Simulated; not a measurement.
Computed results, one entry a study.

```
! title: Lattice dynamics of SiTe (built on the sites of a database entry of SnTe)
! method: DFT LDA, scalar-relativistic, plane waves, norm-conserving pseudopotentials
! program: unnamed code
! settings of one run: cutoff 1120 eV, 10×10×10 k-mesh, 2×2×2 q-mesh, Methfessel-Paxton occupations, smearing width 0.15 eV
! cost: 2 runs, 2.3 min in all on 4 threads of Arm Neoverse V1, shared host (the runs of this entry)
! notes: The structure was built from a prototype and need not be the compound’s stable phase. The program’s warnings: eigensolver not converged, phonon interpolation lacks quadrupole term and vibrations at or below zero. Where the functional closes the gap at Γ, the partly filled states at that one point of a Γ-centred mesh soften the zone-centre modes by up to a few per cent. With no gap, or one that is small against the smearing, the frequencies hang on the k mesh and the smearing, most of all near Kohn anomalies. Spin-orbit coupling is left out, which can matter for the heavy elements here. A phonon run warned that its eigensolver left some bands unconverged in a pass. [rest of the remark cut]
! space group (within 0.01 Å): F-43m
! volume per atom: 32.4 Å³
! electronic character: no gap on this mesh
! highest optical mode at the zone centre (no LO-TO term): 199 cm⁻¹
! lowest optical zone-centre mode: 199 cm⁻¹
! lowest mode on the q mesh (acoustic modes at Γ apart): -42.6 cm⁻¹
! highest frequency on the path or at a solved wavevector: 213 cm⁻¹
! imaginary modes on the 2×2×2 q mesh: yes
CELL_PARAMETERS angstrom
0.00000 3.18882 3.18882
3.18882 0.00000 3.18882
3.18882 3.18882 0.00000
ATOMIC_POSITIONS crystal
Si 0.00000 0.00000 0.00000
Te 0.75000 0.75000 0.75000
```

[Logs are printed without paths, hosts, clocks, repeated set-up lines and the standing remarks that a program may print on its own settings, such as how far it seeks lower states.]

[Hosts, paths, dates, database ids (printed as entryN), source tags and the programs' standing remarks are cut or masked in the printed files.]
